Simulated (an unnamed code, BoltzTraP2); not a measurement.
# Carriers in NaCuI2 (invented, CuAu-ordered zincblende type), part 2 of 3

Aim: where do the bands of NaCuI2 (invented, CuAu-ordered zincblende type) have their extrema, how heavy are electrons and holes, and what Seebeck coefficient follows?

unnamed code; DFT PBEsol, scalar-relativistic, plane waves, PAW.

So far, gap on the ground-state mesh (eV): step 2 (a first look on a coarse mesh) 1.44; step 3 (relaxing cell and atoms) 1.66; step 4 (relaxing cell and atoms, k-mesh 6×6×4, smearing width 0.02 eV) 1.65. The relaxed cell has a = 4.385, c = 6.955 Å (conventional setting).

### 5. Tight relaxation

The runs that follow take small differences, which need a base closer to rest than an ordinary relaxation gives.

input.yaml

```yaml
crystal:
  lattice:
    - [4.3851353367, 0.0, 0.0]
    - [0.0, 4.3851353367, 0.0]
    - [0.0, 0.0, 6.9553929024]
  atoms:
    - { symbol: Na, position: [0.0, 0.0, 0.0] }
    - { symbol: Cu, position: [0.5, 0.5, 0.5] }
    - { symbol: I, position: [0.0, 0.5, 0.2990636726] }
    - { symbol: I, position: [0.5, 0.0, 0.7009363274] }
kpoints:
  mp_grid: { grid: [6, 6, 4] }
hamiltonian:
  xc: pbesol
scf:
  occupations: { method: fixed }
output:
  forces: true
  stress: true
  eigenvalues: true
  write_density: true
  write_potential: true
  elf: true
  volumetric_format: npy
relax:
  adjacent_minimum: "off"
  f_tol: 0.001
  max_steps: 60
  cell: { stress_tol: 0.01 }
```

The run is started by

```bash
$ dft run input.yaml --threads 2 --pin off --max-ram 5120MiB --backend cpu --events-out ev --progress --plain --runs-dir out
```

Numbers of over 12 decimals in the logs are rounded to 6 here.

The program printed:

```text
[...]
Crystal: 4 atoms, lattice volume = 133.748 Å³
Basis set: ecut = 420 eV, 2663 PW (Γ), exchange–correlation on 60×60×96 points (8 copies of the dense FFT grid, shifted against one another)
Bands: 38, of which v1, the nominal top of the filled ones, is band 31 counted from 1 (30 counted from 0)
Symmetry: 8 space group operations
[...]
k-points: 30 of 144 (time reversal used)
[...]
SCF iter   1: F=—  HF=-22931.648924 eV  |F-HF|=—  |Δ(HF+E_count)|=         —  Δρ=4.48e-3  dr2=1.59e-2  ethr=1.77e-3  ⟨swp⟩=5.2  Hψ=3992  notcnv=0  defer=137
[...]
SCF iter   8: F=-22931.643928 eV  HF=-22931.643928 eV  |F-HF|=4.19e-8  |Δ(HF+E_count)|=   3.55e-7  Δρ=8.03e-6  dr2=8.01e-8  ethr=1.61e-10  ⟨swp⟩=18.8  Hψ=10349  notcnv=0
SCF 1 converged in 8 iterations: F = -22931.643928 eV  dr2 = 8.01e-8
[...]
relax step   1: F+E_penalty+E_count = -22931.64392760 eV  Δ(F+E_penalty+E_count) = +0.000e0 eV  max|allowed force component| = 1.899e-5 eV/Å  Δτ_max = 0.0000 Å  P = +0.026 GPa  Ω = 133.748 Å³  (8 SCF iters, dr2 threshold 1.00e-7 eV, accepted)
Crystal: 4 atoms, lattice volume = 133.852 Å³
[...]
SCF iter   6: F=-22931.643923 eV  HF=-22931.643923 eV  |F-HF|=6.26e-10  |Δ(HF+E_count)|=   6.56e-9  Δρ=4.07e-7  dr2=3.72e-10  ethr=4.96e-12  ⟨swp⟩=11.9  Hψ=8063  notcnv=0
SCF 2 converged in 6 iterations: F = -22931.643923 eV  dr2 = 3.72e-10
relax step   2: F+E_penalty+E_count = -22931.64392298 eV  Δ(F+E_penalty+E_count) = +4.614e-6 eV  max|allowed force component| = 1.529e-3 eV/Å  Δτ_max = 0.0001 Å  P = +0.005 GPa  Ω = 133.852 Å³  energy of the carried Pulay correction = -1.675e-5 eV  (6 SCF iters, dr2 threshold 3.07e-9 eV, accepted)
Crystal: 4 atoms, lattice volume = 133.903 Å³
[...]
SCF iter   6: F=-22931.643917 eV  HF=-22931.643917 eV  |F-HF|=9.09e-11  |Δ(HF+E_count)|=  5.89e-10  Δρ=3.24e-7  dr2=1.81e-10  ethr=1.00e-12  ⟨swp⟩=10.1  Hψ=8018  notcnv=0
SCF 3 converged in 6 iterations: F = -22931.643917 eV  dr2 = 1.81e-10
relax step   3: F+E_penalty+E_count = -22931.64391681 eV  Δ(F+E_penalty+E_count) = +6.175e-6 eV  max|allowed force component| = 1.203e-3 eV/Å  Δτ_max = 0.0007 Å  P = -0.001 GPa  Ω = 133.903 Å³  energy of the carried Pulay correction = -2.489e-5 eV  (6 SCF iters, dr2 threshold 3.23e-10 eV, accepted)
[...]
relax step   4: F+E_penalty+E_count = -22931.64391815 eV  Δ(F+E_penalty+E_count) = -1.342e-6 eV  max|allowed force component| = 5.730e-5 eV/Å  Δτ_max = 0.0002 Å  P = -0.002 GPa  Ω = 133.898 Å³  energy of the carried Pulay correction = -2.411e-5 eV  (6 SCF iters, dr2 threshold 9.05e-11 eV, accepted)
[...]
SCF iter   9: F=-22931.643943 eV  HF=-22931.643943 eV  |F-HF|=3.64e-12  |Δ(HF+E_count)|=  2.18e-11  Δρ=1.99e-8  dr2=4.99e-13  ethr=1.00e-12  ⟨swp⟩=14.4  Hψ=8053  notcnv=0
SCF 5 converged in 9 iterations: F = -22931.643943 eV  dr2 = 4.99e-13
relax step   5: F+E_penalty+E_count = -22931.64394319 eV  Δ(F+E_penalty+E_count) = -2.504e-5 eV  max|allowed force component| = 6.137e-5 eV/Å  Δτ_max = 0.0000 Å  P = -0.002 GPa  Ω = 133.898 Å³  stress off target by 2.69e-3 GPa  SCF on the basis re-selected at this cell (its energy is not comparable with the rows above)  (9 SCF iters)
[...]
SCF converged after 9 iterations
Free energy (F): -22931.643943 eV
[...]
Internal energy: -22931.643943 eV  (E = F + TS)
E sigma→0 (E₀):  -22931.643943 eV
Fermi energy:    5.003639 eV
[...]
--- Forces (eV/Å), atoms counted from 1 ---
  atom   1  Na    -0.00000000     0.00000000     0.00000000
  atom   2  Cu    -0.00000000     0.00000000     0.00000000
  atom   3  I     -0.00000000     0.00000000     0.00006137
  atom   4  I      0.00000000    -0.00000000    -0.00006137
  max |Σ_I F_I| component: 4.16e-17 eV/Å
--- Stress (GPa, compression-positive) ---
       -0.002689       0.000000      -0.000000
        0.000000      -0.002689      -0.000000
       -0.000000      -0.000000       0.000102
  P = ⅓ Tr σ = -0.0018 GPa (-0.018 kbar)
--- Band table (eV; the first three rows and the last of 30) ---
  k-point 0: bands = [... 27 lower, 3.7924, 4.9370, 5.0036, 5.0036, 6.6543, 8.1642, 9.0047, 10.9048, ... 3 higher]
  k-point 1: bands = [... 27 lower, 3.8024, 4.6849, 4.9717, 4.9717, 7.2970, 8.3341, 9.0830, 10.5487, ... 3 higher]
  k-point 2: bands = [... 27 lower, 3.8125, 4.5179, 4.9400, 4.9400, 8.0972, 8.4602, 9.3919, 9.6075, ... 3 higher]
  k-point 29: bands = [... 27 lower, 3.7349, 3.7349, 3.9767, 4.1573, 9.3813, 9.3813, 9.8489, 10.5729, ... 3 higher]
--- Relaxed structure (4 steps of the walk, 4 accepted, 1 SCFs on fresh bases) ---
[...]
cell:  # Å, volume = 133.8981 Å³
    - [4.385767, 0, 0]
    - [0, 4.385767, 0.0]
    - [0, 0.0, 6.961189]
  atoms:
    - { symbol: Na, position: [0, 0, 0] }
    - { symbol: Cu, position: [0.5, 0.5, 0.500000] }
    - { symbol: I, position: [0, 0.5, 0.299132] }
    - { symbol: I, position: [0.5, 0, 0.700868] }
```

It took 35 s on 2 threads of Arm Neoverse V2, shared host; peak memory 0.45 GiB.

Little changed from the start: no atom moved by 0.005 Å and no cell edge by 0.1 %.

Numbers from this step:

```yaml
pressure: -0.001759 GPa
volume_per_atom: 33.47 Å³
gap_on_the_ground_state_mesh: 1.651 eV
direct_gap_on_the_ground_state_mesh: 1.651 eV
```

ELF in the ac plane at fractional y = 0.000, with atoms of Na and I within 0.2 Å of it. It is the smooth field of the valence electrons, not physical close to the nuclei.

Values, 22 rows by 14 columns, each cell a mean:
```
0.41 0.56 0.41 0.07 0.11 0.44 0.60 0.62 0.57 0.31 0.06 0.14 0.54 0.51
0.57 0.48 0.16 0.08 0.39 0.70 0.76 0.76 0.75 0.63 0.24 0.05 0.29 0.53
0.19 0.10 0.06 0.36 0.74 0.80 0.76 0.75 0.77 0.80 0.64 0.21 0.05 0.13
0.03 0.07 0.35 0.72 0.80 0.71 0.65 0.63 0.67 0.75 0.80 0.63 0.20 0.04
0.05 0.22 0.66 0.81 0.74 0.61 0.48 0.42 0.52 0.66 0.77 0.80 0.49 0.13
0.07 0.30 0.73 0.78 0.67 0.46 0.24 0.26 0.29 0.57 0.71 0.80 0.59 0.18
0.06 0.28 0.70 0.75 0.65 0.42 0.22 0.43 0.25 0.54 0.69 0.77 0.56 0.17
0.04 0.22 0.63 0.74 0.66 0.52 0.32 0.24 0.38 0.59 0.70 0.74 0.48 0.13
0.03 0.13 0.48 0.69 0.69 0.62 0.55 0.52 0.58 0.65 0.71 0.65 0.33 0.07
0.01 0.06 0.26 0.53 0.67 0.67 0.65 0.64 0.66 0.68 0.64 0.44 0.16 0.03
0.01 0.02 0.07 0.23 0.44 0.58 0.63 0.64 0.62 0.54 0.37 0.16 0.04 0.01
0.01 0.01 0.02 0.07 0.16 0.30 0.38 0.41 0.36 0.25 0.12 0.04 0.02 0.01
0.02 0.01 0.01 0.02 0.03 0.07 0.11 0.12 0.10 0.06 0.03 0.02 0.01 0.02
0.03 0.02 0.02 0.02 0.02 0.02 0.03 0.03 0.03 0.02 0.01 0.02 0.02 0.03
0.04 0.04 0.03 0.02 0.01 0.01 0.01 0.01 0.01 0.01 0.01 0.02 0.03 0.04
0.05 0.05 0.04 0.02 0.02 0.01 0.01 0.01 0.01 0.01 0.02 0.03 0.04 0.05
0.05 0.05 0.04 0.03 0.02 0.01 0.01 0.01 0.01 0.01 0.02 0.03 0.04 0.05
0.02 0.02 0.02 0.02 0.02 0.01 0.01 0.00 0.01 0.01 0.02 0.02 0.02 0.02
0.08 0.05 0.02 0.01 0.01 0.01 0.01 0.01 0.01 0.01 0.01 0.01 0.03 0.06
0.49 0.38 0.13 0.02 0.01 0.01 0.01 0.01 0.01 0.01 0.01 0.03 0.23 0.43
0.50 0.58 0.42 0.08 0.01 0.03 0.07 0.08 0.06 0.02 0.02 0.16 0.54 0.56
0.24 0.50 0.52 0.11 0.02 0.13 0.26 0.30 0.23 0.07 0.02 0.24 0.59 0.41
```
Columns run along a (4.4 Å), rows up along c (7.0 Å). Atoms in or near the plane, at fractional coordinates: Na at (0.00, 0.00), I at (0.50, 0.70).

Valence density in the ac plane at fractional y = 0.000, with atoms of Na and I within 0.2 Å of it. It is the smooth field of the valence electrons, not physical close to the nuclei.

Values in e/Å³, 22 rows by 14 columns, each cell a mean:
```
13  7  1  0  0  0  0  0  0  0  0  0  2  9
 3  2  0  0  0  0  0  0  0  0  0  0  1  2
 0  0  0  0  0  0  0  0  0  0  0  0  0  0
 0  0  0  0  0  1  1  1  1  1  0  0  0  0
 0  0  0  0  1  1  4  5  3  1  1  0  0  0
 0  0  0  0  1  4 12 15  9  2  1  0  0  0
 0  0  0  0  1  5 14 17 11  2  1  0  0  0
 0  0  0  0  1  3  8 10  6  1  1  0  0  0
 0  0  0  0  0  1  2  2  2  1  0  0  0  0
 0  0  0  0  0  0  1  1  1  0  0  0  0  0
 0  0  0  0  0  0  0  0  0  0  0  0  0  0
 0  0  0  0  0  0  0  0  0  0  0  0  0  0
 0  0  0  0  0  0  0  0  0  0  0  0  0  0
 0  0  0  0  0  0  0  0  0  0  0  0  0  0
 0  0  0  0  0  0  0  0  0  0  0  0  0  0
 0  0  0  0  0  0  0  0  0  0  0  0  0  0
 0  0  0  0  0  0  0  0  0  0  0  0  0  0
 0  0  0  0  0  0  0  0  0  0  0  0  0  0
 0  0  0  0  0  0  0  0  0  0  0  0  0  0
 1  1  0  0  0  0  0  0  0  0  0  0  0  1
 9  5  1  0  0  0  0  0  0  0  0  0  2  7
18 10  1  0  0  0  0  0  0  0  0  0  3 13
```
Columns run along a (4.4 Å), rows up along c (7.0 Å). Atoms in or near the plane, at fractional coordinates: Na at (0.00, 0.00), I at (0.50, 0.70).

Electrostatic potential energy in the ac plane at fractional y = 0.000, with atoms of Na and I within 0.2 Å of it. With pseudopotentials it is smooth inside the atoms' cores, unlike the true potential.

Ten even steps from '_' (-25 eV) to '@' (10 eV), each cell a mean:
```
____==##%%@@@@@@@@@@%%##::__
..--##%%%%@@@@@@@@@@%%%%++::
####%%%%%%%%######%%%%%%%%##
%%%%%%%%##++------**%%%%%%%%
@@@@@@%%++--==++----**%%@@@@
@@@@@@##--++@@@@%%--==%%@@@@
@@@@@@##--++@@@@@@--==%%@@@@
@@@@@@##==--##%%**--++%%@@@@
@@@@@@%%**--------==##@@@@@@
@@@@@@@@%%**++==++##%%@@@@@@
@@@@@@@@@@%%%%%%%%@@@@@@@@@@
@@@@@@@@@@@@@@@@@@@@@@@@@@@@
@@@@@@@@@@@@@@@@@@@@@@@@@@@@
@@@@@@@@@@@@@@@@@@@@@@@@@@@@
@@@@@@@@@@@@@@@@@@@@@@@@@@@@
@@@@@@@@@@@@@@@@@@@@@@@@@@@@
@@@@@@@@@@@@@@@@@@@@@@@@@@@@
%%@@@@@@@@@@@@@@@@@@@@@@@@@@
##%%%%@@@@@@@@@@@@@@@@%%%%%%
==++##%%@@@@@@@@@@@@%%%%##++
____++%%%%@@@@@@@@@@%%##--__
____--##%%@@@@@@@@@@%%##..__
```
Columns run along a (4.4 Å; values clipped at the 3rd and 97th percentile), rows up along c (7.0 Å). Atoms in or near the plane, at fractional coordinates: Na at (0.00, 0.00), I at (0.50, 0.70).

### 6. Band mesh and path

Transport needs the bands over the whole zone. They are solved at fixed density on 14×14×8 points, with empty bands.

input.yaml

```yaml
crystal:
  lattice:
    - [4.3857668084, 0.0, 0.0]
    - [0.0, 4.3857668084, 0.0]
    - [0.0, 0.0, 6.9611885843]
  atoms:
    - { symbol: Na, position: [0.0, 0.0, 0.0] }
    - { symbol: Cu, position: [0.5, 0.5, 0.5] }
    - { symbol: I, position: [0.0, 0.5, 0.2991321932] }
    - { symbol: I, position: [0.5, 0.0, 0.7008678068] }
kpoints:
  mp_grid: { grid: [6, 6, 4] }
  band_path:
    path:
      - [[0.0, 0.0, 0.0], [0.0, 0.5, 0.0], [0.5, 0.5, 0.0], [0.0, 0.0, 0.0], [0.0, 0.0, 0.5], [0.0, 0.5, 0.5], [0.5, 0.5, 0.5], [0.0, 0.0, 0.5]]
      - [[0.0, 0.5, 0.0], [0.0, 0.5, 0.5]]
      - [[0.5, 0.5, 0.0], [0.5, 0.5, 0.5]]
    npoints: 8
hamiltonian:
  xc: pbesol
scf:
  occupations: { method: gaussian, width: 0.01 }
  n_extra_bands: 10
output:
  eigenvalues: true
  boltztrap: { nscf_kmesh: [14, 14, 8] }
checkpoint:
  read: start.run
  write: ck
  compress: false
  write_wavefunctions: false
  write_every: 100000
```

The program printed:

```text
Warning: checkpoint.read: basis.xc_grid differs: saved 2, current 1 (points along each axis for each point of the dense box; where the key is left out runs that use forces, runs that use the stress, dielectric runs by a finite field, finite-displacement phonons, runs of phonons.displacement_patterns under a GGA or a meta-GGA, phonons by method: dfpt, dielectric runs by the response, runs on support functions, runs on [...]
[...]
Crystal: 4 atoms, lattice volume = 133.898 Å³
Basis set: ecut = 420 eV, 2663 PW (Γ)
Bands: 41, of which v1, the nominal top of the filled ones, is band 31 counted from 1 (30 counted from 0)
Symmetry: 8 space group operations
[...]
k-points: 30 of 144 (time reversal used)
[...]
SCF iter   1: F=—  HF=-22931.643934 eV  |F-HF|=—  |Δ(HF+E_count)|=         —  Δρ=1.30e-6  dr2=1.63e-9  ethr=4.63e-7  ⟨swp⟩=4.3  Hψ=9393  notcnv=0  defer=1
eigensolver tolerance schedule: the retry pair's looser diagonalisation over-reported the residual by 175691.54 of it (diagonalisation noise at an unbounded share of the residual, at the tolerance the schedule requests for it); recorded, not acted on — ethr = c·dr2/N_el stays at c = 1.0e-1
[...]
SCF iter   2: F=—  HF=-22931.643940 eV  |F-HF|=—  |Δ(HF+E_count)|=   5.44e-6  Δρ=1.63e-6  dr2=1.99e-9  ethr=2.64e-12  ⟨swp⟩=8.2  Hψ=5766  notcnv=0
SCF iter   3: F=-22931.643940 eV  HF=-22931.643940 eV  |F-HF|=1.13e-10  |Δ(HF+E_count)|=  4.18e-10  Δρ=3.61e-7  dr2=1.13e-10  ethr=2.64e-12  ⟨swp⟩=1.0  Hψ=3479  notcnv=0
SCF 1 converged in 3 iterations: F = -22931.643940 eV  dr2 = 1.13e-10
[...]
NSCF: frozen V_eff on 75 k-points
[...]
SCF converged after 3 iterations
Free energy (F): -22931.643940 eV
[...]
Internal energy: -22931.643940 eV  (E = F + TS)
E sigma→0 (E₀):  -22931.643940 eV
Fermi energy:    5.829041 eV
[...]
--- Band table (eV; the first three rows and the last of 30) ---
  k-point 0: bands = [... 27 lower, 3.7924, 4.9370, 5.0036, 5.0036, 6.6544, 8.1643, 9.0048, 10.9049, ... 6 higher]
  k-point 1: bands = [... 27 lower, 3.8024, 4.6849, 4.9717, 4.9717, 7.2970, 8.3341, 9.0830, 10.5487, ... 6 higher]
  k-point 2: bands = [... 27 lower, 3.8125, 4.5179, 4.9400, 4.9400, 8.0972, 8.4603, 9.3919, 9.6075, ... 6 higher]
  k-point 29: bands = [... 27 lower, 3.7349, 3.7349, 3.9767, 4.1573, 9.3814, 9.3814, 9.8489, 10.5729, ... 6 higher]
```

The job ended after 46 s (2 threads; peak memory 0.69 GiB; 91 s of CPU time).

Electronic bands along the path, in eV, zero at the Fermi level of the run; v1 is the highest filled band, c1 the lowest empty one:

```csv
point,v4,v3,v2,v1,c1,c2,c3,c4
Γ,-2.04,-0.89,-0.82,-0.82,0.82,2.33,3.18,5.08
halfway,-1.89,-1.48,-1.14,-0.93,1.88,3.01,4.35,4.67
X,-1.77,-1.52,-1.40,-1.16,2.61,3.82,3.85,4.54
halfway,-1.91,-1.74,-1.71,-1.54,2.67,3.07,3.60,4.57
M,-2.08,-2.08,-1.78,-1.75,2.48,2.48,2.56,3.78
halfway,-1.90,-1.56,-1.48,-1.33,2.63,3.42,4.00,4.90
Γ,-2.04,-0.89,-0.82,-0.82,0.82,2.33,3.18,5.08
halfway,-2.03,-1.14,-0.86,-0.86,1.47,2.50,3.25,4.72
Z,-2.02,-1.31,-0.89,-0.89,2.27,2.63,3.56,3.78
halfway,-1.88,-1.40,-1.17,-0.96,2.11,3.23,4.12,4.47
R,-1.66,-1.53,-1.16,-1.14,1.69,2.90,4.33,5.03
halfway,-1.94,-1.77,-1.62,-1.46,2.93,3.63,3.90,4.29
A,-2.09,-2.09,-1.85,-1.67,3.55,3.55,4.02,4.74
halfway,-1.91,-1.64,-1.32,-1.31,2.96,3.41,4.27,4.86
Z,-2.02,-1.31,-0.89,-0.89,2.27,2.63,3.56,3.78
jump to X,-1.77,-1.52,-1.40,-1.16,2.61,3.82,3.85,4.54
halfway,-1.72,-1.52,-1.29,-1.15,2.10,3.30,4.10,4.76
R,-1.66,-1.53,-1.16,-1.14,1.69,2.90,4.33,5.03
jump to M,-2.08,-2.08,-1.78,-1.75,2.48,2.48,2.56,3.78
halfway,-2.09,-2.09,-1.82,-1.71,2.88,2.88,3.04,4.21
A,-2.09,-2.09,-1.85,-1.67,3.55,3.55,4.02,4.74
```

On this path the gap is direct, 1.65 eV, with the valence top at Γ and the conduction bottom at Γ.

### 7. Effective masses

The curvature is taken from levels at small steps around each extremum, in 13 directions and at two step lengths.

input.yaml, the sections that differ from step 6:

```yaml
kpoints:
  mp_grid: { grid: [6, 6, 4] }
output:
  eigenvalues: true
  eigenstates:
    kpoints:
      - [0.0, 0.0, 0.0]
      - [0.005584132, 0.0, 0.0]
      - [0.0, 0.005584132, 0.0]
      - [0.0, 0.0, 0.008863261]
      - [0.003948577, 0.003948577, 0.0]
      - [0.003948577, -0.003948577, 0.0]
      - [0.003948577, 0.0, 0.006267272]
      - [0.003948577, 0.0, -0.006267272]
      [... 151 more points cut here ...]
# crystal, hamiltonian, scf, checkpoint: as in step 6
```

The program printed:

```text
[...]
Crystal: 4 atoms, lattice volume = 133.898 Å³
Basis set: ecut = 420 eV, 2663 PW (Γ)
Bands: 41, of which v1, the nominal top of the filled ones, is band 31 counted from 1 (30 counted from 0)
Symmetry: 8 space group operations
[...]
k-points: 30 of 144 (time reversal used)
[...]
SCF iter   3: F=-22931.643940 eV  HF=-22931.643940 eV  |F-HF|=1.13e-10  |Δ(HF+E_count)|=  4.18e-10  Δρ=3.61e-7  dr2=1.13e-10  ethr=2.64e-12  ⟨swp⟩=1.0  Hψ=3479  notcnv=0
SCF 1 converged in 3 iterations: F = -22931.643940 eV  dr2 = 1.13e-10
[...]
SCF converged after 3 iterations
Free energy (F): -22931.643940 eV
[...]
Internal energy: -22931.643940 eV  (E = F + TS)
E sigma→0 (E₀):  -22931.643940 eV
Fermi energy:    5.829041 eV
[...]
--- Band table (eV; the first three rows and the last of 30) ---
  k-point 0: bands = [... 27 lower, 3.7924, 4.9370, 5.0036, 5.0036, 6.6544, 8.1643, 9.0048, 10.9049, ... 6 higher]
  k-point 1: bands = [... 27 lower, 3.8024, 4.6849, 4.9717, 4.9717, 7.2970, 8.3341, 9.0830, 10.5487, ... 6 higher]
  k-point 2: bands = [... 27 lower, 3.8125, 4.5179, 4.9400, 4.9400, 8.0972, 8.4603, 9.3919, 9.6075, ... 6 higher]
  k-point 29: bands = [... 27 lower, 3.7349, 3.7349, 3.9767, 4.1573, 9.3814, 9.3814, 9.8489, 10.5729, ... 6 higher]
```

Wall time 37 s (2 threads); peak memory 0.66 GiB; 73 s of CPU time.

Numbers from this step:

```yaml
gap: 1.651 eV
least_direct_gap_at_the_extrema: 1.651 eV
```

Principal masses from central differences at 0.008 and 0.03 1/Å; none where several bands meet, where no mass tensor could be fitted or where the gap at the point is too small for a parabola. Band extrema:

```csv
band,point,k1,k2,k3,valleys in the zone,degeneracy,E - E_VBM (eV),direct gap there (eV),m1 (m_e),m2 (m_e),m3 (m_e),DOS mass of one valley (m_e),conductivity mass (m_e),non-parabolicity (1/eV)
conduction,Γ,0,0,0,1,1,1.651,1.651,0.225,0.225,0.235,0.228,0.228,-
conduction,R,0,-0.5,-0.5,2,1,2.513,2.832,0.225,0.402,1.17,0.474,0.385,-
valence,Γ,0,0,0,1,2,0,1.651,-,-,-,-,-,-
```

Cartesian directions of the cell. Directional masses, by row:

```csv
band,point,branch from the edge,offset from the edge (eV),m along 100 (m_e),m along 010 (m_e),m along 001 (m_e),m along 110 (m_e),m along 101 (m_e),m along 011 (m_e),m along 111 (m_e)
conduction,Γ,1,0,0.225,0.225,0.235,0.225,0.23,0.23,0.228
conduction,R,1,0,0.225,1.17,0.401,0.377,0.288,0.6,0.385
valence,Γ,1,0,5.21,5.21,4.91,0.978,5.06,5.06,1.34
valence,Γ,2,0,0.325,0.325,4.91,0.445,0.635,0.635,0.661
valence,Γ,3,0.0667,1.26,1.26,0.476,1.3,0.68,0.68,0.805
```

Band alignment, in eV, zero at the valence-band maximum:

```csv
,energy (eV)
conduction Γ,1.65
conduction R,2.51
valence Γ,0.00
valence Γ,0.00
valence Γ,-0.07
```

The refined gap is 1.651 eV, within a few meV of the value on the ground-state mesh. Spin–orbit coupling is left out, and with these heavy atoms it can move the edges and change the masses.

(Part 2 of 3 ends here.)

[Launcher and loader lines and one remark on files are left out of these logs.]

[Logs are printed without paths, hosts, clocks, repeated set-up lines and the standing remarks that a program may print on its own settings, such as how far it seeks lower states.]

[Hosts, paths, dates, database ids (printed as entryN), source tags and the programs' standing remarks are cut or masked in the printed files.]
